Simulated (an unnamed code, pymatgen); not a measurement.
# CuOs3: calculated diffraction lines

Space group Pm-3m (no. 221), a = 3.7767 Å.

| site | atom | x | y | z |
| --- | --- | --- | --- | --- |
| 3c | Os | 1/2 | 1/2 | 0 |
| 1a | Cu | 0 | 0 | 0 |

The structure is made up (other elements in a known structure type) and was relaxed with DFT (PBEsol) in that symmetry; it need not be stable.

Q: Which lines appear with neutrons of λ = 1.494 Å between 5° and 150°, and how strong are they (lines of intensity 1 or more; no thermal factor)?

| 2θ (°) | d (Å) | I | hkl |
| --- | --- | --- | --- |
| 22.816 | 3.7767 | 1.2 | 100 |
| 32.487 | 2.6705 | 1.2 | 110 |
| 40.069 | 2.1805 | 98.2 | 111 |
| 46.605 | 1.8883 | 56.5 | 200 |
| 52.499 | 1.6890 | 1.0 | 210 |
| 68.035 | 1.3353 | 62.6 | 220 |
| 81.992 | 1.1387 | 100.0 | 311 |
| 86.499 | 1.0902 | 31.7 | 222 |
| 104.591 | 0.9442 | 21.2 | 400 |
| 119.121 | 0.8664 | 86.2 | 331 |
| 124.395 | 0.8445 | 89.0 | 420 |
| 130.026 | 0.8241 | 1.1 | 421 |

The strongest lines are 311 at 81.99°, 111 at 40.07° and 420 at 124.39°. These are simulated lines (pymatgen; kinematic powder neutron diffraction, constant wavelength, bound coherent scattering lengths of natural elements, Lorentz factor 1/(sin² θ cos θ), nuclear scattering alone).

Intensity goes as |F|² × multiplicity × Lorentz factor, with F = Σ b exp(−B s²) × Σ exp 2πi(hx + ky + lz) over the elements, s = sin θ/λ (b in fm):

| hkl | s (Å⁻¹) | Os: b·T × phase sum | Cu: b·T × phase sum | abs F | m | L | I |
| --- | --- | --- | --- | --- | --- | --- | --- |
| 311 | 0.439 | 10.70 × (3.00) | 7.72 × (1.00) | 39.8 | 24 | 3.1 | 100.0 |
| 210 | 0.296 | 10.70 × (-1.00) | 7.72 × (1.00) | 3.0 | 24 | 5.7 | 1.0 |
| 331 | 0.577 | 10.70 × (3.00) | 7.72 × (1.00) | 39.8 | 24 | 2.7 | 86.2 |

For 311, |F| is 100 % of what all atoms in phase would give; for 210 it is 7 %.

Measured cost of the runs behind these results (CuOs3), all on 4 threads of Arm Neoverse V2, shared host:

| program | run | level | atoms | k-mesh | cutoff | wall time |
| --- | --- | --- | --- | --- | --- | --- |
| pymatgen | neutron powder pattern | – | – | – | – | 1.3 s |
| unnamed code | cell relaxation | PBEsol, spin-polarised | 4 | 8×8×8 | 420 eV | 13 s |

[A formula made up here can match a known compound.]
